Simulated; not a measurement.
## Sensitivity of the G0W0 gap of LaBi (honeycomb monolayer)

Aim: change settings of a G0W0 run on LaBi (honeycomb monolayer) and see what moves.

Calculated with an electronic-structure code; G0W0 on PBE, plane waves, PAW.

Report form: the programs' logs are mostly left out.

In doubt: GW ran without a cut-off Coulomb interaction for the vacuum (step 5), so the values of those runs are not to be relied on.

## (1) The starting structure

The cell holds 2 atoms: 1 La and 1 Bi. Its edges and angles: a = 5.405 Å, b = 5.405 Å, c = 23.200 Å, α = 90.0°, β = 90.0°, γ = 120.0°. Vacuum lies along c.

The structure was relaxed with PBE. The runs that relaxed it are not among those shown. Spin-orbit coupling is left out unless a step names it. The default PAW set here is soft_2. Its files were made with PBE. The Coulomb interaction is cut off across the vacuum.

## (2) The base run: 3×3×1 mesh, 362 empty bands, screening to 42 eV

G0W0 replaces the xc potential by the self-energy, built once from these orbitals. Only a window of levels is corrected, while the sums run over the empty bands that the input names.

The input, input.yaml:

```yaml
crystal:
  lattice:
    - [5.4052815204, 0.0, 0.0]
    - [-2.7026407602, 4.6811111113, 0.0]
    - [0.0, 0.0, 23.2]
  atoms:
    - { symbol: La, position: [0.3333333333, 0.6666666667, 0.4995783289] }
    - { symbol: Bi, position: [0.6666666667, 0.3333333333, 0.5004216711] }
  periodic: [true, true, false]
kpoints:
  mp_grid: { grid: [3, 3, 1] }
hamiltonian:
  xc: pbe
scf:
  occupations: { method: fixed }
gw:
  n_empty_bands: 362
  ecut_chi: 42.0
  qp_bands: [v2, c2]
  qp_kpoints: band_edges
  screening: { model: contour_deformation }
```

On the command line:

```sh
> dft run input.yaml --threads 4 --pin off --max-ram 13824MiB --backend cpu --events-out ev --progress --plain --runs-dir out
```

Wall time 62 s (4 threads of Arm Neoverse V1, shared host); peak memory 3.5 GiB.

Numbers from this step:

```yaml
bands_summed: 375
plane_waves_in_the_screening_matrix: 355
q_points_in_the_mesh: 9
g0w0_gap_on_the_mesh: 2.627 eV
k_of_the_valence_top: 0.3333, 0.3333, 0
k_of_the_conduction_bottom: 0, 0, 0
starting_gap_on_the_mesh: 1.284 eV
z_at_the_valence_top: 0.7112
z_at_the_conduction_bottom: 0.6985
least_direct_g0w0_gap_on_the_computed_points: 2.816 eV
```

The gap on the mesh goes from 1.28 eV to 2.63 eV, a correction of +1.34 eV. Between the two edge states, bare exchange in place of the xc potential would open the gap by 6.33 eV, and correlation takes back 4.99 eV.

## (3) Variant: frequency model

input.yaml: that of step 2 with these lines changed.

```diff
@@ -20,2 +20,2 @@
   qp_kpoints: band_edges
-  screening: { model: contour_deformation }
+  screening: { model: godby_needs }
```

It took 65 s on 4 threads; peak memory 3.5 GiB.

The G0W0 gap on the mesh is 2.821 eV.

Against the base:

| setting | base | variant |
| --- | --- | --- |
| frequency model | contour deformation | plasmon pole |

| quantity | variant | base |
| --- | --- | --- |
| starting gap on the mesh | 1.284 | 1.284 |
| G0W0 gap on the mesh | 2.821 | 2.627 |
| least direct G0W0 gap on the computed points | 3.046 | 2.816 |
| Z at the valence top | 0.771 | 0.711 |
| Z at the conduction bottom | 0.784 | 0.699 |

## (4) Variant: taller cell

The cell differs from the one that the last finished run ended in (c 23.200 → 35.200 Å).

The input, input.yaml:

```yaml
crystal:
  lattice:
    - [5.4052815204, 0.0, 0.0]
    - [-2.7026407602, 4.6811111113, 0.0]
    - [0.0, 0.0, 35.2]
  atoms:
    - { symbol: La, position: [0.3333333333, 0.6666666667, 0.4997220804] }
    - { symbol: Bi, position: [0.6666666667, 0.3333333333, 0.5002779196] }
  periodic: [true, true, false]
kpoints:
  mp_grid: { grid: [3, 3, 1] }
hamiltonian:
  xc: pbe
scf:
  occupations: { method: fixed }
gw:
  n_empty_bands: 550
  ecut_chi: 42.0
  qp_bands: [v2, c2]
  qp_kpoints: band_edges
  screening: { model: contour_deformation }
```

Run time: 3.1 min. Hardware: 4 threads; peak memory 7.3 GiB.

The G0W0 gap on the mesh is 2.629 eV.

Against the base:

| setting | base | variant |
| --- | --- | --- |
| empty bands | 362 | 550 |
| cell height (Å) | 23.2 | 35.2 |

| quantity | variant | base |
| --- | --- | --- |
| starting gap on the mesh | 1.284 | 1.284 |
| G0W0 gap on the mesh | 2.629 | 2.627 |
| least direct G0W0 gap on the computed points | 2.816 | 2.816 |
| Z at the valence top | 0.711 | 0.711 |
| Z at the conduction bottom | 0.698 | 0.699 |

## (5) Variant: repeated sheets, Coulomb interaction not cut

The cell differs from the one that the last finished run ended in (c 35.200 → 8.000 Å).

The input, input.yaml:

```yaml
crystal:
  lattice:
    - [5.4052815204, 0.0, 0.0]
    - [-2.7026407602, 4.6811111113, 0.0]
    - [0.0, 0.0, 8.0]
  atoms:
    - { symbol: La, position: [0.3333333333, 0.6666666667, 0.4987771539] }
    - { symbol: Bi, position: [0.6666666667, 0.3333333333, 0.5012228461] }
  periodic: [true, true, true]
kpoints:
  mp_grid: { grid: [3, 3, 1] }
hamiltonian:
  xc: pbe
scf:
  occupations: { method: fixed }
gw:
  n_empty_bands: 125
  ecut_chi: 42.0
  qp_bands: [v2, c2]
  qp_kpoints: band_edges
  screening: { model: contour_deformation }
```

It took 4.7 s on 4 threads; peak memory 0.72 GiB; 16 s of CPU time.

Against the base:

| setting | base | variant |
| --- | --- | --- |
| empty bands | 362 | 125 |
| cell height (Å) | 23.2 | 8.0 |
| Coulomb cut-off | across the vacuum | none |

| quantity | variant | base |
| --- | --- | --- |
| starting gap on the mesh | 1.092 | 1.284 |
| G0W0 gap on the mesh | 1.805 | 2.627 |
| least direct G0W0 gap on the computed points | 1.930 | 2.816 |
| Z at the valence top | 0.702 | 0.711 |
| Z at the conduction bottom | 0.703 | 0.699 |

## (6) Results

| Property | Result |
| --- | --- |
| base | 2.63 eV, 62 s |
| frequency model | 2.82 eV, 65 s |
| taller cell | 2.63 eV, 3.1 min |
| repeated sheets, Coulomb interaction not cut | 1.81 eV, 4.7 s |

Frequency model: the gap moves by +0.19 eV. Taller cell: the gap moves by +0.002 eV and the time by a factor of 3.0. The variant differs from the base in empty bands and cell height together, so the change can't be laid to one of them. Repeated sheets, Coulomb interaction not cut: the gap moves by −0.82 eV and the time by a factor of 0.076; such settings are too crude to quote. The variant differs from the base in empty bands, cell height and Coulomb cut-off together, so the change can't be laid to one of them. All runs here use a coarse mesh and modest cutoffs; they test settings and are not final values. Where an edge is built on 6p states of lead, bismuth or thallium, scalar-relativistic gaps usually stand too wide, by a few tenths to over one eV. Empty 4f levels lie among the conduction bands. Their place in the start is unsure; it enters the screening, and the edge itself where they lie low. The mesh in the plane is coarse for a sheet; gap and any exciton binding can still move on denser ones. The many-body steps are scalar-relativistic: spin-orbit coupling is not in them.

[Paths, hosts, dates, memory and timing lines, banners, echoed tables and standing remarks are left out of the program output.]

[Logs are printed without paths, hosts, clocks, repeated set-up lines and the standing remarks that a program may print on its own settings, such as how far it seeks lower states.]

[Runs of the session that timed out or met a known fault of the program may be left out.]

[Cells called generated may have been cut or substituted from an entry of the Crystallography Open Database or the Materials Project.]

[Hosts, paths, dates, database ids (printed as entryN), source tags and the programs' standing remarks are cut or masked in the printed files.]
